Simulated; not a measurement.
# Black phosphorene monolayer in a perpendicular field

Aim: how the black phosphorene monolayer screens a field along its normal, and what the field does to its bands. A positive field points along +c.

Main program and level: unnamed code; plane-wave DFT, PBE-D3(BJ), built-in PAW (set soft_1); PAW set soft_1.

### 1. The starting structure

The cell holds 4 atoms: 4 P. Cell: a = 4.620 Å, b = 3.300 Å, c = 35.440 Å, α = 90.0°, β = 90.0°, γ = 90.0°. Vacuum lies along c.

### 2. Relaxing the slab

The starting cell is a guess, so the in-plane lattice and the atoms are relaxed first, with the slab cut off from its images along the normal.

Input file input.yaml:

```yaml
crystal:
  lattice:
    - [4.62, 0.0, 0.0]
    - [0.0, 3.3, 0.0]
    - [0.0, 0.0, 35.4400000008]
  atoms:
    - { symbol: P, position: [0.09, 0.0, 0.4683972912] }
    - { symbol: P, position: [0.41, 0.5, 0.4712189616] }
    - { symbol: P, position: [0.91, 0.0, 0.5316027088] }
    - { symbol: P, position: [0.59, 0.5, 0.5287810384] }
  periodic: [true, true, false]
kpoints:
  mp_grid: { grid: [8, 10, 1] }
hamiltonian:
  xc: pbe
  dispersion: d3bj
  pseudopotentials: { kind: paw, paw: { folder: soft_1 } }
scf:
  occupations: { method: fermi_dirac, width: 0.05 }
  convergence: { dr2_threshold: 1.0e-09 }
relax:
  f_tol: 0.004
  max_steps: 90
  cell: {}
output:
  write_potential: true
  write_density: true
  volumetric_format: npy
```

The run is started by

```
$ dft run input.yaml --threads 2 --pin off --max-ram 3072MiB --backend cpu --events-out ev --progress --plain --runs-dir out
```

Numbers of over 12 decimals in the logs are rounded to 6 here.

The program printed:

```text
Warning: relax.cell: scf.convergence.dr2_threshold = 1e-9 eV is looser than the 2.66991328131e-10 eV advised for a relaxation that steers and ends on the stress (1e-10 eV for each atom of the cell: 4, times the square of relax.cell.stress_2d_tol = 0.05 N/m over 12.2 Å (the atoms' height at the walk's start and 5 Å past either face), 4.085e-2 GPa, over a crystal's default 0.05). What an SCF threshold leaves in a stress goes as its square root, and in the free energy as the threshold itself, and one threshold admits the most on a small cell: [figures from the program's tests cut] Set scf.convergence.dr2_threshold to 2.66991328131e-10 eV or tighter. [rest of the remark cut]
Engine: dft, aarch64-unknown-linux-gnu
Pseudopotentials: kind: paw
Pseudopotential: P, paw, valence charge 5, recommended cutoff 420 eV (normal), soft_1/P.paw
Functional definition: PBE
  parameter kappa = 0.804
  parameter beta = 0.066725
  exchange = pbe_x(kappa = kappa, mu = beta*pi^2/3)
  correlation = pbe_c(beta = beta)
Crystal: 4 atoms, lattice volume = 540.318 Å³
Basis set: ecut = 420 eV, 10667 PW (Γ), exchange–correlation on 64×48×480 points (8 copies of the dense FFT grid, shifted against one another)
Bands: 14, of which v1, the nominal top of the filled ones, is band 10 counted from 1 (9 counted from 0)
Symmetry: 4 space group operations
Space group: P2/m (ITA 10), of the structure as read, at distance tolerance 8.1e-5 Å
k-points: 30 of 80
Non-local potential: P, projectors of the file, l = 0: 2, l = 1: 2, l = 2: 1
PAW form: soft (Blöchl's): semilocal exchange-correlation on the pseudo side does not see the compensation charge
PAW one-centre angular grid: P, 110 points (default); XC on 64 Gauss nodes
Initial density: superposition of atomic densities (neutral atoms: chi_scale 0, normalization atom)
Initial wavefunctions: pseudopotential atomic-orbital guess
Functional: x = pbe(κ = 0.804, μ = 0.219515), c = pbe(β = 0.066725)
SCF iter   1: F=—  HF=-3023.700937 eV  |F-HF|=—  |Δ(HF+E_count)|=         —  Δρ=1.49e-2  dr2=8.95e-1  ethr=3.10e-3  ⟨swp⟩=16.0  Hψ=5042  notcnv=0
preconditioner: auto → Resta (q_TF=auto, 1.575 Å⁻¹)  ε∞=1.7  [insulator: Δε(μ)=0.774 eV  Ē_g=8.798 eV  σ=0.050 eV  W_gap=1.00  n_scr=34 (ndim 8)  ℏωp=7.1 eV  f_vac=0.794  D(μ)=0.00/eV (n_scr^D=0)  ε∞_Penn≈1.7  vacuum switching on, ρ_ref=5.6e-3 e/Å³]
SCF iter   2: F=—  HF=-3023.522956 eV  |F-HF|=—  |Δ(HF+E_count)|=   1.78e-1  Δρ=7.55e-3  dr2=2.16e-1  ethr=3.10e-3  ⟨swp⟩=1.9  Hψ=712  notcnv=0
SCF iter   3: F=—  HF=-3023.499711 eV  |F-HF|=—  |Δ(HF+E_count)|=   2.32e-2  Δρ=1.44e-3  dr2=2.43e-2  ethr=1.08e-3  ⟨swp⟩=3.3  Hψ=902  notcnv=0
SCF iter   4: F=—  HF=-3023.493121 eV  |F-HF|=—  |Δ(HF+E_count)|=   6.59e-3  Δρ=5.29e-4  dr2=2.03e-3  ethr=1.21e-4  ⟨swp⟩=3.6  Hψ=1093  notcnv=0
SCF iter   5: F=—  HF=-3023.493120 eV  |F-HF|=—  |Δ(HF+E_count)|=   7.79e-7  Δρ=3.61e-4  dr2=1.25e-3  ethr=1.01e-5  ⟨swp⟩=3.4  Hψ=985  notcnv=0
SCF iter   6: F=—  HF=-3023.492727 eV  |F-HF|=—  |Δ(HF+E_count)|=   3.93e-4  Δρ=1.39e-4  dr2=1.69e-4  ethr=6.25e-6  ⟨swp⟩=2.3  Hψ=725  notcnv=0
SCF iter   7: F=—  HF=-3023.492666 eV  |F-HF|=—  |Δ(HF+E_count)|=   6.02e-5  Δρ=3.64e-5  dr2=1.21e-5  ethr=8.45e-7  ⟨swp⟩=2.9  Hψ=844  notcnv=0
SCF iter   8: F=—  HF=-3023.492657 eV  |F-HF|=—  |Δ(HF+E_count)|=   9.07e-6  Δρ=6.18e-6  dr2=4.27e-7  ethr=6.07e-8  ⟨swp⟩=2.9  Hψ=893  notcnv=0
SCF iter   9: F=—  HF=-3023.492686 eV  |F-HF|=—  |Δ(HF+E_count)|=   2.82e-5  Δρ=1.11e-6  dr2=1.83e-8  ethr=2.14e-9  ⟨swp⟩=3.5  Hψ=984  notcnv=0
SCF iter  10: F=-3023.492686 eV  HF=-3023.492686 eV  |F-HF|=2.62e-10  |Δ(HF+E_count)|=   3.20e-9  Δρ=2.03e-7  dr2=2.21e-10  ethr=5.00e-12  ⟨swp⟩=10.9  Hψ=4142  notcnv=0
SCF 1 converged in 10 iterations: F = -3023.492686 eV  dr2 = 2.21e-10
  greatest PAW one-centre occupation: 0.812 electrons in one spin orbital (limit 2), on the P atom at site 2 (counted from 0), in its partial waves of l = 0
relax step   1: F+E_penalty+E_count = -3023.49268551 eV  Δ(F+E_penalty+E_count) = +0.000e0 eV  max|allowed force component| = 1.088e0 eV/Å  Δτ_max = 0.0000 Å  P = -0.951 N/m  Ω = 540.318 Å³  fix = [c, alpha, beta]  reactions: c +0.000 N/m; beta +0.000 N/m/rad  (10 SCF iters, accepted)
Crystal: 4 atoms, lattice volume = 532.152 Å³
Basis set: ecut = 420 eV, 10515 PW (Γ), exchange–correlation on 64×48×480 points (8 copies of the dense FFT grid, shifted against one another)
Initial density: handed on by an earlier stage of this run
Initial wavefunctions: those handed on with the density
iter 1 solved again at ethr=3.82e-4 eV; its pass at ethr=3.10e-3 eV (dr2=7.64e-2 eV) is discarded
SCF iter   1: F=—  HF=-3023.554913 eV  |F-HF|=—  |Δ(HF+E_count)|=         —  Δρ=3.48e-3  dr2=7.66e-2  ethr=3.82e-4  ⟨swp⟩=2.2  Hψ=5332  notcnv=0
preconditioner: auto → Resta (q_TF=auto, 1.579 Å⁻¹)  ε∞=1.7  [insulator: Δε(μ)=0.747 eV  Ē_g=8.785 eV  σ=0.050 eV  W_gap=1.00  n_scr=34 (ndim 8)  ℏωp=7.2 eV  f_vac=0.803  D(μ)=0.00/eV (n_scr^D=0)  ε∞_Penn≈1.7  vacuum switching on, ρ_ref=5.6e-3 e/Å³]
SCF iter   2: F=—  HF=-3023.531694 eV  |F-HF|=—  |Δ(HF+E_count)|=   2.32e-2  Δρ=1.63e-3  dr2=1.18e-2  ethr=3.82e-4  ⟨swp⟩=3.3  Hψ=842  notcnv=0
SCF iter   3: F=—  HF=-3023.530070 eV  |F-HF|=—  |Δ(HF+E_count)|=   1.62e-3  Δρ=5.36e-4  dr2=2.38e-3  ethr=5.89e-5  ⟨swp⟩=3.3  Hψ=1002  notcnv=0
SCF iter   4: F=—  HF=-3023.529658 eV  |F-HF|=—  |Δ(HF+E_count)|=   4.13e-4  Δρ=1.89e-4  dr2=1.29e-4  ethr=1.19e-5  ⟨swp⟩=2.7  Hψ=732  notcnv=0
SCF iter   5: F=—  HF=-3023.529683 eV  |F-HF|=—  |Δ(HF+E_count)|=   2.50e-5  Δρ=2.38e-5  dr2=2.66e-6  ethr=6.43e-7  ⟨swp⟩=2.9  Hψ=906  notcnv=0
SCF iter   6: F=—  HF=-3023.529627 eV  |F-HF|=—  |Δ(HF+E_count)|=   5.57e-5  Δρ=5.59e-6  dr2=3.61e-7  ethr=1.33e-8  ⟨swp⟩=3.3  Hψ=960  notcnv=0
SCF iter   7: F=—  HF=-3023.529654 eV  |F-HF|=—  |Δ(HF+E_count)|=   2.72e-5  Δρ=1.66e-6  dr2=2.38e-8  ethr=1.81e-9  ⟨swp⟩=2.9  Hψ=858  notcnv=0
SCF iter   8: F=-3023.529654 eV  HF=-3023.529654 eV  |F-HF|=7.60e-10  |Δ(HF+E_count)|=   4.00e-9  Δρ=2.99e-7  dr2=4.84e-10  ethr=5.00e-12  ⟨swp⟩=11.3  Hψ=4230  notcnv=0
SCF 2 converged in 8 iterations: F = -3023.529654 eV  dr2 = 4.84e-10
  greatest PAW one-centre occupation: 0.810 electrons in one spin orbital (limit 2), on the P atom at site 3 (counted from 0), in its partial waves of l = 0
relax step   2: F+E_penalty+E_count = -3023.52965430 eV  Δ(F+E_penalty+E_count) = -3.697e-2 eV  max|allowed force component| = 4.849e-1 eV/Å  Δτ_max = 0.1072 Å  P = -0.415 N/m  Ω = 532.152 Å³  energy of the carried Pulay correction = +4.501e-5 eV  fix = [c, alpha, beta]  reactions: c +0.000 N/m; beta +0.000 N/m/rad  (8 SCF iters, accepted)
[...]
SCF iter   8: F=—  HF=-3023.609480 eV  |F-HF|=—  |Δ(HF+E_count)|=   5.27e-9  Δρ=3.40e-7  dr2=1.03e-9  ethr=5.00e-12  ⟨swp⟩=13.9  Hψ=4059  notcnv=0
SCF iter   9: F=-3023.609480 eV  HF=-3023.609480 eV  |F-HF|=3.64e-11  |Δ(HF+E_count)|=  3.16e-10  Δρ=7.75e-8  dr2=5.92e-11  ethr=5.00e-12  ⟨swp⟩=10.6  Hψ=3012  notcnv=0
SCF 3 converged in 9 iterations: F = -3023.609480 eV  dr2 = 5.92e-11
  greatest PAW one-centre occupation: 0.807 electrons in one spin orbital (limit 2), on the P atom at site 2 (counted from 0), in its partial waves of l = 0
relax step   3: F+E_penalty+E_count = -3023.60947977 eV  Δ(F+E_penalty+E_count) = -7.983e-2 eV  max|allowed force component| = 1.292e-1 eV/Å  Δτ_max = 0.0697 Å  P = -0.071 N/m  Ω = 528.760 Å³  energy of the carried Pulay correction = +6.391e-5 eV  fix = [c, alpha, beta]  reactions: c +0.000 N/m; beta -0.000 N/m/rad  (9 SCF iters, accepted)
[...]
relax step   4: F+E_penalty+E_count = -3023.61628761 eV  Δ(F+E_penalty+E_count) = -6.808e-3 eV  max|allowed force component| = 9.776e-2 eV/Å  Δτ_max = 0.0189 Å  P = +0.038 N/m  Ω = 522.283 Å³  energy of the carried Pulay correction = +1.003e-4 eV  fix = [c, alpha, beta]  reactions: c +0.000 N/m; beta -0.000 N/m/rad  (7 SCF iters, accepted)
[...]
relax step   5: F+E_penalty+E_count = -3023.59919368 eV  Δ(F+E_penalty+E_count) = +1.709e-2 eV  max|allowed force component| = 3.223e-1 eV/Å  Δτ_max = 0.0476 Å  P = -0.098 N/m  Ω = 520.485 Å³  energy of the carried Pulay correction = +1.105e-4 eV  fix = [c, alpha, beta]  (8 SCF iters, rejected (line search))
[...]
relax step   6: F+E_penalty+E_count = -3023.61902407 eV  Δ(F+E_penalty+E_count) = -2.736e-3 eV  max|allowed force component| = 3.579e-2 eV/Å  Δτ_max = 0.0148 Å  P = +0.012 N/m  Ω = 519.989 Å³  energy of the carried Pulay correction = +1.133e-4 eV  fix = [c, alpha, beta]  reactions: c +0.000 N/m; beta -0.000 N/m/rad  (8 SCF iters, accepted)
[...]
relax step   7: F+E_penalty+E_count = -3023.61937289 eV  Δ(F+E_penalty+E_count) = -3.488e-4 eV  max|allowed force component| = 1.191e-2 eV/Å  Δτ_max = 0.0042 Å  P = -0.008 N/m  Ω = 518.806 Å³  energy of the carried Pulay correction = +1.201e-4 eV  fix = [c, alpha, beta]  reactions: c +0.000 N/m; beta -0.000 N/m/rad  (7 SCF iters, accepted)
[...]
relax step   8: F+E_penalty+E_count = -3023.61939233 eV  Δ(F+E_penalty+E_count) = -1.945e-5 eV  max|allowed force component| = 1.059e-3 eV/Å  Δτ_max = 0.0009 Å  P = -0.001 N/m  Ω = 518.697 Å³  energy of the carried Pulay correction = +1.207e-4 eV  fix = [c, alpha, beta]  reactions: c -0.000 N/m; beta -0.000 N/m/rad  (5 SCF iters, accepted)
Basis set: ecut = 420 eV, 10235 PW (Γ), exchange–correlation on 60×48×480 points (8 copies of the dense FFT grid, shifted against one another)
Initial wavefunctions: pseudopotential atomic-orbital guess (no wavefunctions were taken with the density)
iter 1 solved again at ethr=9.80e-7 eV; its pass at ethr=3.10e-3 eV (dr2=1.96e-4 eV) is discarded
SCF iter   1: F=—  HF=-3023.619421 eV  |F-HF|=—  |Δ(HF+E_count)|=         —  Δρ=3.01e-6  dr2=2.29e-8  ethr=9.80e-7  ⟨swp⟩=5.8  Hψ=6925  notcnv=0
eigensolver tolerance schedule: the retry pair's looser diagonalisation over-reported the residual by 8549.21 of it (diagonalisation noise at an unbounded share of the residual, at the tolerance the schedule requests for it); recorded, not acted on — ethr = c·dr2/N_el stays at c = 1.0e-1
preconditioner: auto → Resta (q_TF=auto, 1.586 Å⁻¹)  ε∞=1.7  [insulator: Δε(μ)=0.730 eV  Ē_g=8.852 eV  σ=0.050 eV  W_gap=1.00  n_scr=34 (ndim 8)  ℏωp=7.3 eV  f_vac=0.804  D(μ)=0.00/eV (n_scr^D=0)  ε∞_Penn≈1.7  vacuum switching on, ρ_ref=5.7e-3 e/Å³]
SCF iter   2: F=—  HF=-3023.619319 eV  |F-HF|=—  |Δ(HF+E_count)|=   1.02e-4  Δρ=1.75e-6  dr2=1.49e-8  ethr=1.15e-10  ⟨swp⟩=6.2  Hψ=1747  notcnv=0
SCF iter   3: F=—  HF=-3023.619319 eV  |F-HF|=—  |Δ(HF+E_count)|=   1.48e-9  Δρ=1.26e-6  dr2=2.76e-9  ethr=7.46e-11  ⟨swp⟩=2.2  Hψ=638  notcnv=0
SCF iter   4: F=-3023.619319 eV  HF=-3023.619319 eV  |F-HF|=4.26e-10  |Δ(HF+E_count)|=   8.86e-9  Δρ=2.42e-7  dr2=2.68e-10  ethr=5.00e-12  ⟨swp⟩=18.0  Hψ=4512  notcnv=0
SCF 9 converged in 4 iterations: F = -3023.619319 eV  dr2 = 2.68e-10
relax step   9: F+E_penalty+E_count = -3023.61931883 eV  Δ(F+E_penalty+E_count) = +7.350e-5 eV  max|allowed force component| = 1.051e-3 eV/Å  Δτ_max = 0.0000 Å  P = -0.002 N/m  Ω = 518.697 Å³  fix = [c, alpha, beta]  reactions: c +0.000 N/m; beta -0.000 N/m/rad  stress off target by 4.05e-3 N/m on what of the cell is left free  SCF on the basis re-selected at this cell (its energy is not comparable with the rows above)  (4 SCF iters)
basis re-selected at this cell: Δ(F+E_penalty+E_count) = +7.350e-5 eV, ΔP = -0.001 N/m vs the last step (what re-selecting the basis moved, of the pressure what is left beyond the Pulay correction that the steps carried, after the strain that the cell walked since its last selection, with what the two solves' SCF thresholds leave and, on support functions, any second-order correction that the steps lacked; it is no measure of the basis error at this ecutwfc). The dense FFT grid was sized anew with the basis: this SCF ran on 30×24×240 points, the steps before it on 32×24×240, so part of this shift can come from that change (see relax.cell in the input reference). [rest of the remark cut]
SCF converged after 4 iterations
Free energy (F): -3023.619319 eV
Harris-Foulkes:  -3023.619319 eV  (|F-HF|=4.26e-10)
Internal energy: -3023.619295 eV  (E = F + TS)
E sigma→0 (E₀):  -3023.619307 eV
Entropy (-TS):   -0.000024 eV (-0.006 meV/atom)
Fermi energy:    -4.539798 eV
--- Per-component energies (eV) ---
  E_band       = -222.624486
  E_kinetic    = 273.324721
  E_local      = -18722.722319  (includes V_loc(G=0)·N_el)
  E_nonlocal   = 130.249738
  E_hartree    = 9184.775421
  E_xc         = -290.287620
  E_vxc        = -242.249777  (∫ρ·V_xc dr)
  E_paw        = -2232.615890  (= ΣΔE_a)
  E_vpaw       = -30.777898  (= ΣTr[D̂ρ^β])
  E_aug_tail   = -0.000001  (compensation charges beyond the density's cutoff)
  E_ewald      = 8634.645572
  E_disp       = -0.988917  (pairwise vdW)
  E_smearing   = -0.000024  (= −TS)
  E_closure    = 0.000000  (closes the sum)
  Σ components = -3023.619319   (vs F -3023.619319, Δ=0.00e0)
--- Forces (eV/Å), atoms counted from 1 ---
  atom   1  P      0.00026486     0.00000000    -0.00105123
  atom   2  P     -0.00035665     0.00000000    -0.00074212
  atom   3  P     -0.00026486     0.00000000     0.00105123
  atom   4  P      0.00035665     0.00000000     0.00074212
  max |Σ_I F_I| component: 1.08e-19 eV/Å
--- 2D stress c σ (N/m, compression-positive) ---
       -0.004053       0.000000       0.000000
        0.000000      -0.000337       0.000000
        0.000000       0.000000      -0.000000
  P = ½ c Tr σ = -0.0022 N/m
--- Band table (eV; the first three rows and the last of 30) ---
  k-point 0: bands = [... 6 lower, -8.3930, -6.7944, -6.6991, -4.9204, -4.1901, -3.3685, -2.2192, -1.4775]
  k-point 1: bands = [... 6 lower, -9.0092, -7.3085, -6.7351, -4.9448, -4.0751, -2.4152, -2.1278, -1.3382]
  k-point 2: bands = [... 6 lower, -9.1980, -7.8847, -6.6219, -5.1724, -3.7350, -3.2422, -0.9936, -0.6976]
  k-point 29: bands = [... 6 lower, -9.7800, -9.7800, -6.2229, -6.2228, -2.5253, -2.5253, -0.6800, -0.6799]
  the weakly bound empty levels are not read free of the cell's end (no_gap_told)
--- Relaxed structure (8 steps of the walk, 7 accepted, 1 SCFs on fresh bases) ---
  F+E_penalty+E_count = -3023.61931883 eV   max|allowed force component| = 1.051e-3 eV/Å   (the final SCF, on the basis selected at the relaxed cell)
  cell:  # Å, volume = 518.6967 Å³
    - [4.441042, 0.0, 0]
    - [0.0, 3.295603, 0.0]
    - [0, 0.0, 35.4400000008]
  atoms:
    - { symbol: P, position: [0.082538, 0.0, 0.470046] }
    - { symbol: P, position: [0.417465, 0.5, 0.470046] }
    - { symbol: P, position: [0.917462, 0.0, 0.529954] }
    - { symbol: P, position: [0.582535, 0.5, 0.529954] }
```

Run time: 64 s. Hardware: 2 threads of Arm Neoverse V2, shared host; peak memory 0.67 GiB.

Relaxation path:

```csv
step,energy less that of the first step (eV),largest force component (eV/Å),volume (Å³)
1,0.0000,1.0877,540.32
2,-0.0370,0.4849,532.15
3,-0.1168,0.1292,528.76
4,-0.1236,0.0978,522.28
5,-0.1065,0.3223,520.49
6,-0.1263,0.0358,519.99
7,-0.1267,0.0119,518.81
8,-0.1267,0.0011,518.70
9*,-0.1266,0.0011,518.70
```

Relaxation steps marked * repeat the geometry before them on a plane-wave basis chosen anew for their cell, so energy and pressure can jump there. Relaxation step 5 was tried and not accepted.

Forces are held to the 4 operations that the run works with; a distortion that breaks them can't arise in this run.

```csv
cell as run,before,after,change
a (Å),4.620,4.441,-3.9 %
b (Å),3.300,3.296,-0.1 %
```

The atoms that moved most (Å, along periodic axes as changes of fractional coordinates times the final cell, across vacuum about the mean position):

```csv
atom,dx,dy,dz,length
P1,-0.033,0.000,0.058,0.067
P3,0.033,0.000,-0.058,0.067
P2,0.033,0.000,-0.042,0.053
P4,-0.033,0.000,0.042,0.053
```

Final coordinates:

```cif
data_structure
_symmetry_space_group_name_H-M 'P 1'
_symmetry_Int_Tables_number 1
_cell_length_a 4.4410
_cell_length_b 3.2956
_cell_length_c 35.4400
_cell_angle_alpha 90.000
_cell_angle_beta 90.000
_cell_angle_gamma 90.000
_cell_volume 518.70
loop_
_atom_site_label
_atom_site_type_symbol
_atom_site_fract_x
_atom_site_fract_y
_atom_site_fract_z
_atom_site_occupancy
P1 P 0.08254 0.00000 0.47005 1
P2 P 0.41747 0.50000 0.47005 1
P3 P 0.91746 0.00000 0.52995 1
P4 P 0.58253 0.50000 0.52995 1
```

The lattice constant a goes from 4.620 to 4.441 Å.

[end of part 1 of 2]

[Logs are printed without paths, hosts, clocks, repeated set-up lines and the standing remarks that a program may print on its own settings, such as how far it seeks lower states.]

[Hosts, paths, dates, database ids (printed as entryN), source tags and the programs' standing remarks are cut or masked in the printed files.]

[Maps of the electrostatic potential energy from the program leave out the sawtooth potential of an applied field or a dipole correction, so their vacuum need not be flat; planar profiles and work functions include it.]
